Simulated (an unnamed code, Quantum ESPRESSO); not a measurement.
# Ballistic transmission: C2 chain between two Ti chains, part 3 of 4

Wanted: the transmission near the Fermi level and the conductance of this junction: C2 chain between two Ti chains.

Quantum ESPRESSO 7.5; plane-wave DFT, PBEsol, GBRV ultrasoft pseudopotentials; cross-check by the unnamed code with PAW datasets.

So far. Step 3 (Transmission with pwcond.x): The run is unpolarised; a magnetic state was not tried, may lie lower and would change T. Step 3 (Transmission with pwcond.x): At no point does T exceed the number of channels. That doesn't clear the run: at some energies its lead has fewer channels than the second code's.

### Step 4. The open system, with nz1 = 1

Level of this step: transmission by pwcond, lead and junction from one cell; plane-wave DFT, PBEsol, GBRV ultrasoft pseudopotentials (Quantum ESPRESSO).

How much does a setting matter? One run is repeated with a change.

cond.w.in

```
&inputcond
  outdir = './out'
  prefixt = 'scf'
  tran_file = 'cond.w.dat'
  bdl = 0.6133333333
  bds = 4.6037600000
  ikind = 1
  ewind = 4.0
  epsproj = 1e-05
  nz1 = 1
  energy0 = 2.0
  denergy = -0.1
/
1
  0.00000000 0.00000000 1.00000000
41
```

Launch:

```sh
OMP_NUM_THREADS=1 mpirun -n 4 pwcond.x -in cond.w.in > cond.w.out
```

The program printed:

```text
[banner, memory and clock lines left out]
Program PWCOND v.7.5 starts
[citation notice left out]

[...]
./out/scf.save/

[...]
negative rho (up, down):  1.477E-02 0.000E+00
     Reading collected, re-writing distributed wavefunctions

===== INPUT FILE containing all the regions =====

     GEOMETRY:

     lattice parameter (alat)  =      14.1729  a.u.
     the volume                =   13106.6912 (a.u.)^3
     the cross section         =     200.8724 (a.u.)^2
     l of the unit cell        =       4.6038 (alat)
     number of atoms/cell      =           16
     number of atomic types    =            2

     crystal axes: (cart. coord. in units of alat)
               a(1) = (  1.0000  0.0000  0.0000 )
               a(2) = (  0.0000  1.0000  0.0000 )
               a(3) = (  0.0000  0.0000  4.6038 )

   Cartesian axes

     site n.     atom                  positions (alat units)
          1        Ti     tau(  1)=(  0.5000  0.5000  4.6038  )
          2        Ti     tau(  2)=(  0.5000  0.5000  0.3067  )
          3        Ti     tau(  3)=(  0.5000  0.5000  0.6133  )
          4        Ti     tau(  4)=(  0.5000  0.5000  0.9200  )
          5        Ti     tau(  5)=(  0.5000  0.5000  1.2267  )
          6        Ti     tau(  6)=(  0.5000  0.5000  1.5333  )
          7        Ti     tau(  7)=(  0.5000  0.5000  1.8400  )
          8        C      tau(  8)=(  0.5000  0.5000  2.0665  )
          9        C      tau(  9)=(  0.5000  0.5000  2.2305  )
         10        Ti     tau( 10)=(  0.5000  0.5000  2.4571  )
         11        Ti     tau( 11)=(  0.5000  0.5000  2.7638  )
         12        Ti     tau( 12)=(  0.5000  0.5000  3.0704  )
         13        Ti     tau( 13)=(  0.5000  0.5000  3.3771  )
         14        Ti     tau( 14)=(  0.5000  0.5000  3.6838  )
         15        Ti     tau( 15)=(  0.5000  0.5000  3.9904  )
         16        Ti     tau( 16)=(  0.5000  0.5000  4.2971  )

     nr1s                      =           54
     nr2s                      =           54
     nr3s                      =          243
     nr1sx                     =           54
     nr2sx                     =           54
     nr3sx                     =          243
     nr1                       =           60
     nr2                       =           60
     nr3                       =          288
     nr1x                      =           60
     nr2x                      =           60
     nr3x                      =          288

 _______________________________
  Radii of nonlocal spheres:

     type       ibeta     ang. mom.          radius (alat units)
       Ti         1         0                    0.1291
       Ti         2         0                    0.1291
       Ti         3         1                    0.1291
       Ti         4         1                    0.1291
       Ti         5         2                    0.1291
       Ti         6         2                    0.1291
       C          1         0                    0.0930
       C          2         0                    0.0930
       C          3         1                    0.0930
       C          4         1                    0.0930
----- General information -----

--- T calc. with identical leads (ikind=1) ---

     nrx                       =           54
     nry                       =           54
     nz1                       =            1

     energy0               =         2.0E+00
     denergy               =        -1.0E-01
     nenergy               =         41
     ecut2d                =         3.4E+01
     ewind                 =         4.0E+00
     epsproj               =         1.0E-05

     number of k_|| points=    1
                       cryst. coord.
        k(    1) = (   0.0000000   0.0000000), wk =   1.0000000
----- Information about left/right lead -----

     nocros                   =           18
     noins                    =           18
     norb                     =           54
     norbf                    =          250
     nrz                      =           32

      iorb      type   ibeta   ang. mom.   m       position (alat)
        1        1       1        0        1   taunew(   1)=(  0.5000  0.5000  0.0000)
        2        1       2        0        1   taunew(   2)=(  0.5000  0.5000  0.0000)
[...]
54        1       6        2        5   taunew(  54)=(  0.5000  0.5000  0.6133)
    k slab    z(k)  z(k+1)     crossing(iorb=1,norb)
    1   0.0000 0.0192 0.0192   111111111111111111000000000000000000000000000000000000
    2   0.0192 0.0383 0.0192   111111111111111111000000000000000000000000000000000000
[...]
32   0.5942 0.6133 0.0192   000000000000000000000000000000000000111111111111111111
----- Information about scattering region -----

     noins                    =          214
     norb                     =          250
     norbf                    =          250
     nrz                      =          211

      iorb      type   ibeta   ang. mom.   m       position (alat)
        1        1       1        0        1   taunew(   1)=(  0.5000  0.5000  0.0000)
        2        1       2        0        1   taunew(   2)=(  0.5000  0.5000  0.0000)
[...]
250        1       6        2        5   taunew( 250)=(  0.5000  0.5000  3.9904)
 ngper, shell number =          545          70
 ngper, n2d =          545         179
---  E-Ef =    2.0000000  k =    0.0000000   0.0000000
---  ie =          1  ik =          1
 Nchannels of the left tip =            2
 Right moving states:
   k1(2pi/a)   k2(2pi/a)   E-Ef (eV)
  -0.2048487  -0.0000063   2.0000000
  -0.4554913   0.0000373   2.0000000
 Left moving states:
   k1(2pi/a)   k2(2pi/a)   E-Ef (eV)
   0.2048487  -0.0000063   2.0000000
   0.4554913   0.0000373   2.0000000

 to transmit
 Band j to band i transmissions and reflections:
    j         i     |T_ij|^2    |R_ij|^2

    1 -->     1     0.03674     0.58816
    1 -->     2     0.00431     0.37079
   Total T_j, R_j =    0.04105  0.95895

    2 -->     1     0.00582     0.37079
    2 -->     2     0.05266     0.57074
   Total T_j, R_j =    0.05848  0.94152

E-Ef(ev), T(x2 spins) =    2.0000000   0.1990539
---  E-Ef =    1.9000000  k =    0.0000000   0.0000000
---  ie =          2  ik =          1
 Nchannels of the left tip =            2
 Right moving states:
   k1(2pi/a)   k2(2pi/a)   E-Ef (eV)
  -0.2180136  -0.0000059   1.9000000
  -0.4656535   0.0000368   1.9000000
 Left moving states:
   k1(2pi/a)   k2(2pi/a)   E-Ef (eV)
   0.2180136  -0.0000059   1.9000000
   0.4656535   0.0000368   1.9000000

 to transmit
 Band j to band i transmissions and reflections:
    j         i     |T_ij|^2    |R_ij|^2

    1 -->     1     0.03740     0.58108
    1 -->     2     0.00418     0.37734
   Total T_j, R_j =    0.04158  0.95842

    2 -->     1     0.00654     0.37734
    2 -->     2     0.05646     0.55966
   Total T_j, R_j =    0.06300  0.93700

E-Ef(ev), T(x2 spins) =    1.9000000   0.2091573
---  E-Ef =    1.8000000  k =    0.0000000   0.0000000
---  ie =          3  ik =          1
 Nchannels of the left tip =            2
 Right moving states:
   k1(2pi/a)   k2(2pi/a)   E-Ef (eV)
  -0.2310001  -0.0000054   1.8000000
  -0.4758684   0.0000363   1.8000000
 Left moving states:
   k1(2pi/a)   k2(2pi/a)   E-Ef (eV)
   0.2310001  -0.0000054   1.8000000
   0.4758684   0.0000363   1.8000000

 to transmit
 Band j to band i transmissions and reflections:
    j         i     |T_ij|^2    |R_ij|^2

    1 -->     1     0.03794     0.57032
    1 -->     2     0.00391     0.38782
   Total T_j, R_j =    0.04185  0.95815

    2 -->     1     0.00760     0.38782
    2 -->     2     0.06036     0.54422
   Total T_j, R_j =    0.06796  0.93204

E-Ef(ev), T(x2 spins) =    1.8000000   0.2196191
[... further energies and points left out ...]
---  E-Ef =   -1.8000000  k =    0.0000000   0.0000000
---  ie =         39  ik =          1
 Nchannels of the left tip =            1
 Right moving states:
   k1(2pi/a)   k2(2pi/a)   E-Ef (eV)
   0.2610808   0.0000199  -1.8000000
 Left moving states:
   k1(2pi/a)   k2(2pi/a)   E-Ef (eV)
  -0.2610808   0.0000199  -1.8000000

 to transmit
 Band j to band i transmissions and reflections:
    j         i     |T_ij|^2    |R_ij|^2

    1 -->     1     0.03127     0.96873
   Total T_j, R_j =    0.03127  0.96873

E-Ef(ev), T(x2 spins) =   -1.8000000   0.0625356
---  E-Ef =   -1.9000000  k =    0.0000000   0.0000000
---  ie =         40  ik =          1
 Nchannels of the left tip =            1
 Right moving states:
   k1(2pi/a)   k2(2pi/a)   E-Ef (eV)
   0.2423579   0.0000207  -1.9000000
 Left moving states:
   k1(2pi/a)   k2(2pi/a)   E-Ef (eV)
  -0.2423579   0.0000207  -1.9000000

 to transmit
 Band j to band i transmissions and reflections:
    j         i     |T_ij|^2    |R_ij|^2

    1 -->     1     0.03138     0.96862
   Total T_j, R_j =    0.03138  0.96862

E-Ef(ev), T(x2 spins) =   -1.9000000   0.0627681
---  E-Ef =   -2.0000000  k =    0.0000000   0.0000000
---  ie =         41  ik =          1
 Nchannels of the left tip =            1
 Right moving states:
   k1(2pi/a)   k2(2pi/a)   E-Ef (eV)
   0.2226436   0.0000215  -2.0000000
 Left moving states:
   k1(2pi/a)   k2(2pi/a)   E-Ef (eV)
  -0.2226436   0.0000215  -2.0000000

 to transmit
 Band j to band i transmissions and reflections:
    j         i     |T_ij|^2    |R_ij|^2

    1 -->     1     0.03047     0.96953
   Total T_j, R_j =    0.03047  0.96953

E-Ef(ev), T(x2 spins) =   -2.0000000   0.0609466
   T_tot     2.00000      0.19905E+00
   T_tot     1.90000      0.20916E+00
   T_tot     1.80000      0.21962E+00
   T_tot     1.70000      0.23129E+00
   T_tot     1.60000      0.25897E+00
   T_tot     1.50000      0.18393E+00
   T_tot     1.40000      0.20279E+00
   T_tot     1.30000      0.20133E+00
   T_tot     1.20000      0.87713E+00
   T_tot     1.10000      0.26158E+01
   T_tot     1.00000      0.32028E+01
   T_tot     0.90000      0.36039E+01
   T_tot     0.80000      0.38402E+01
   T_tot     0.70000      0.39221E+01
   T_tot     0.60000      0.39073E+01
   T_tot     0.50000      0.38406E+01
   T_tot     0.40000      0.37963E+01
   T_tot     0.30000      0.37370E+01
   T_tot     0.20000      0.40400E+01
   T_tot     0.10000      0.40377E+01
   T_tot    -0.00000      0.40767E+01
   T_tot    -0.10000      0.40489E+01
   T_tot    -0.20000      0.39308E+01
   T_tot    -0.30000      0.37889E+01
   T_tot    -0.40000      0.37377E+01
   T_tot    -0.50000      0.38185E+01
   T_tot    -0.60000      0.39639E+01
   T_tot    -0.70000      0.40453E+01
   T_tot    -0.80000      0.40396E+01
   T_tot    -0.90000      0.40266E+01
   T_tot    -1.00000      0.39960E+01
   T_tot    -1.10000      0.40039E+01
   T_tot    -1.20000      0.40101E+01
   T_tot    -1.30000      0.25427E-01
   T_tot    -1.40000      0.36860E-01
   T_tot    -1.50000      0.47046E-01
   T_tot    -1.60000      0.54914E-01
   T_tot    -1.70000      0.60035E-01
   T_tot    -1.80000      0.62536E-01
   T_tot    -1.90000      0.62768E-01
   T_tot    -2.00000      0.60947E-01

[...]
```

The changed values were drawn from a wide range, not chosen for quality; the comparison shows what they did here together.

Beside the run it was changed from:

| quantity | this run | unchanged run | difference |
| --- | --- | --- | --- |
| transmission at the Fermi level, one spin | 2.038 | 2.018 | 0.020 |
| lead channels at the Fermi level, one spin | 5 | 6 | -1 |

Over all energies T moves by up to 2.0, at -1.3 eV, where the two runs count unlike lead channels.

The physical values in this table move by up to 17 %.

### Step 5. The open system, with ikind = 2

Another try, with an input changed as a hurried user might.

cond.bad.in

```
&inputcond
  outdir = './out'
  prefixt = 'scf'
  tran_file = 'cond.bad.dat'
  bdl = 0.6133333333
  bds = 4.6037600000
  ikind = 2
  ewind = 4.0
  epsproj = 1e-05
  nz1 = 7
  energy0 = 2.0
  denergy = -0.1
/
1
  0.00000000 0.00000000 1.00000000
41
```

Launch:

```sh
OMP_NUM_THREADS=1 mpirun -n 4 pwcond.x -in cond.bad.in > cond.bad.out
```

The program printed:

```text
[banner, memory and clock lines left out]
Program PWCOND v.7.5 starts

          URL

     ./out/scf.save/

     IMPORTANT: XC functional enforced from input :
     Exchange-correlation= PBESOL
                           (   1   4  10   8   0   0   0)
     Any further DFT definition will be discarded
     Please, verify this is what you really want

     Check: negative core charge=   -0.000006

     negative rho (up, down):  1.477E-02 0.000E+00
     Reading collected, re-writing distributed wavefunctions

===== INPUT FILE containing all the regions =====

     GEOMETRY:

     lattice parameter (alat)  =      14.1729  a.u.
     the volume                =   13106.6912 (a.u.)^3
     the cross section         =     200.8724 (a.u.)^2
     l of the unit cell        =       4.6038 (alat)
     number of atoms/cell      =           16
     number of atomic types    =            2

     crystal axes: (cart. coord. in units of alat)
               a(1) = (  1.0000  0.0000  0.0000 )
               a(2) = (  0.0000  1.0000  0.0000 )
               a(3) = (  0.0000  0.0000  4.6038 )

   Cartesian axes

     site n.     atom                  positions (alat units)
          1        Ti     tau(  1)=(  0.5000  0.5000  4.6038  )
          2        Ti     tau(  2)=(  0.5000  0.5000  0.3067  )
          3        Ti     tau(  3)=(  0.5000  0.5000  0.6133  )
          4        Ti     tau(  4)=(  0.5000  0.5000  0.9200  )
          5        Ti     tau(  5)=(  0.5000  0.5000  1.2267  )
          6        Ti     tau(  6)=(  0.5000  0.5000  1.5333  )
          7        Ti     tau(  7)=(  0.5000  0.5000  1.8400  )
          8        C      tau(  8)=(  0.5000  0.5000  2.0665  )
          9        C      tau(  9)=(  0.5000  0.5000  2.2305  )
         10        Ti     tau( 10)=(  0.5000  0.5000  2.4571  )
         11        Ti     tau( 11)=(  0.5000  0.5000  2.7638  )
         12        Ti     tau( 12)=(  0.5000  0.5000  3.0704  )
         13        Ti     tau( 13)=(  0.5000  0.5000  3.3771  )
         14        Ti     tau( 14)=(  0.5000  0.5000  3.6838  )
         15        Ti     tau( 15)=(  0.5000  0.5000  3.9904  )
         16        Ti     tau( 16)=(  0.5000  0.5000  4.2971  )

     nr1s                      =           54
     nr2s                      =           54
     nr3s                      =          243
     nr1sx                     =           54
     nr2sx                     =           54
     nr3sx                     =          243
     nr1                       =           60
     nr2                       =           60
     nr3                       =          288
     nr1x                      =           60
     nr2x                      =           60
     nr3x                      =          288

 _______________________________
  Radii of nonlocal spheres:

     type       ibeta     ang. mom.          radius (alat units)
       Ti         1         0                    0.1291
       Ti         2         0                    0.1291
       Ti         3         1                    0.1291
       Ti         4         1                    0.1291
       Ti         5         2                    0.1291
       Ti         6         2                    0.1291
       C          1         0                    0.0930
       C          2         0                    0.0930
       C          3         1                    0.0930
       C          4         1                    0.0930
[MPI's abort notice left out]

 %%%%%%%%%%%%%%%%%%%%%%%%%%%%%%%%%%%%%%%%%%%%%%%%%%%%%%%%%%%%%%%%%%%%%%%%%%%%%%
     Error in routine init_orbitals (1):
     Too big atomic spheres
 %%%%%%%%%%%%%%%%%%%%%%%%%%%%%%%%%%%%%%%%%%%%%%%%%%%%%%%%%%%%%%%%%%%%%%%%%%%%%%

     stopping ...
[the rest left out]
```

The program refused the input before any cycle.

The program's message: “Error in routine init_orbitals (1): Too big atomic spheres”

The change that led to it: inputcond.ikind = 2.

The message: “init_orbitals (1): Too big atomic spheres”. ikind = 2 asks for a second, right-hand lead, for which no boundary (bdr) or run was given; ikind = 1 fits one lead on both sides.

(Part 3 of 4 ends here.)

[Logs are printed without paths, hosts, clocks, repeated set-up lines and the standing remarks that a program may print on its own settings, such as how far it seeks lower states.]

[Hosts, paths, dates, database ids (printed as entryN), source tags and the programs' standing remarks are cut or masked in the printed files.]

[Maps of the electrostatic potential energy from the unnamed code leave out the sawtooth potential of an applied field or a dipole correction, so their vacuum need not be flat; planar profiles and work functions include it.]
